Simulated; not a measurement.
Entries from a set of simulations; values are calculated unless marked as measured.

```json
{"subject": "Current across vacuum gaps: Ir(111) / 4.0 Å vacuum / Ir(111) and others", "lattice_ang": [[2.7149, 0.0, 0.0], [-1.3574, 2.3511, 0.0], [0.0, 0.0, 62.3336]], "atoms": [["Ir", 0.0, 0.0, 0.1123], ["Ir", 0.3333, 0.6667, 0.1479], ["Ir", 0.6667, 0.3333, 0.1834], ["Ir", 0.0, 0.0, 0.219], ["Ir", 0.3333, 0.6667, 0.2545], ["Ir", 0.6667, 0.3333, 0.2901], ["Ir", 0.0, 0.0, 0.3257], ["Ir", 0.3333, 0.6667, 0.3612], ["Ir", 0.6667, 0.3333, 0.3968], ["Ir", 0.0, 0.0, 0.4324], ["Ir", 0.3333, 0.6667, 0.4679], ["Ir", 0.0, 0.0, 0.5321], ["Ir", 0.3333, 0.6667, 0.5676], ["Ir", 0.6667, 0.3333, 0.6032], ["Ir", 0.0, 0.0, 0.6388], ["Ir", 0.3333, 0.6667, 0.6743], ["Ir", 0.6667, 0.3333, 0.7099], ["Ir", 0.0, 0.0, 0.7455], ["Ir", 0.3333, 0.6667, 0.781], ["Ir", 0.6667, 0.3333, 0.8166], ["Ir", 0.0, 0.0, 0.8521], ["Ir", 0.3333, 0.6667, 0.8877]], "method": "plane-wave DFT, PBE, PAW files; density and current solved under bias between two reservoirs (Landauer), atoms on ideal sites; PAW set soft_1 (and 2 further levels or steps)", "program": "unnamed code", "settings_of_one_run": "cutoff 420 eV, 8×8×1 k-mesh, Fermi-Dirac occupations, smearing width 0.1 eV, left face Ir(111), right face Ir(111), gap 4 A, plane to plane, PAW set soft 1", "cost": "2 runs, 7.5 min in all on 4 threads of AMD EPYC 9R14 (Zen 4), shared host (the runs of this entry)", "notes": "The program’s warnings: xc potential rough in thin density. Spin-orbit coupling is left out, which matters for Ir.", "results": {"i_v_at_0p4_v_gap_4_a": "0.3520 G0 per cell", "i_v_at_0p4_v_gap_5p5_a": "0.01639 G0 per cell", "decay_constant_beta_between_the_two_widest_gaps": "2.04 Å⁻¹", "apparent_barrier_2beta_2_8m_from_the_widest_gaps": "3.98 eV"}}
```

[Logs are printed without paths, hosts, clocks, repeated set-up lines and the standing remarks that a program may print on its own settings, such as how far it seeks lower states.]

[Hosts, paths, dates, database ids (printed as entryN), source tags and the programs' standing remarks are cut or masked in the printed files.]
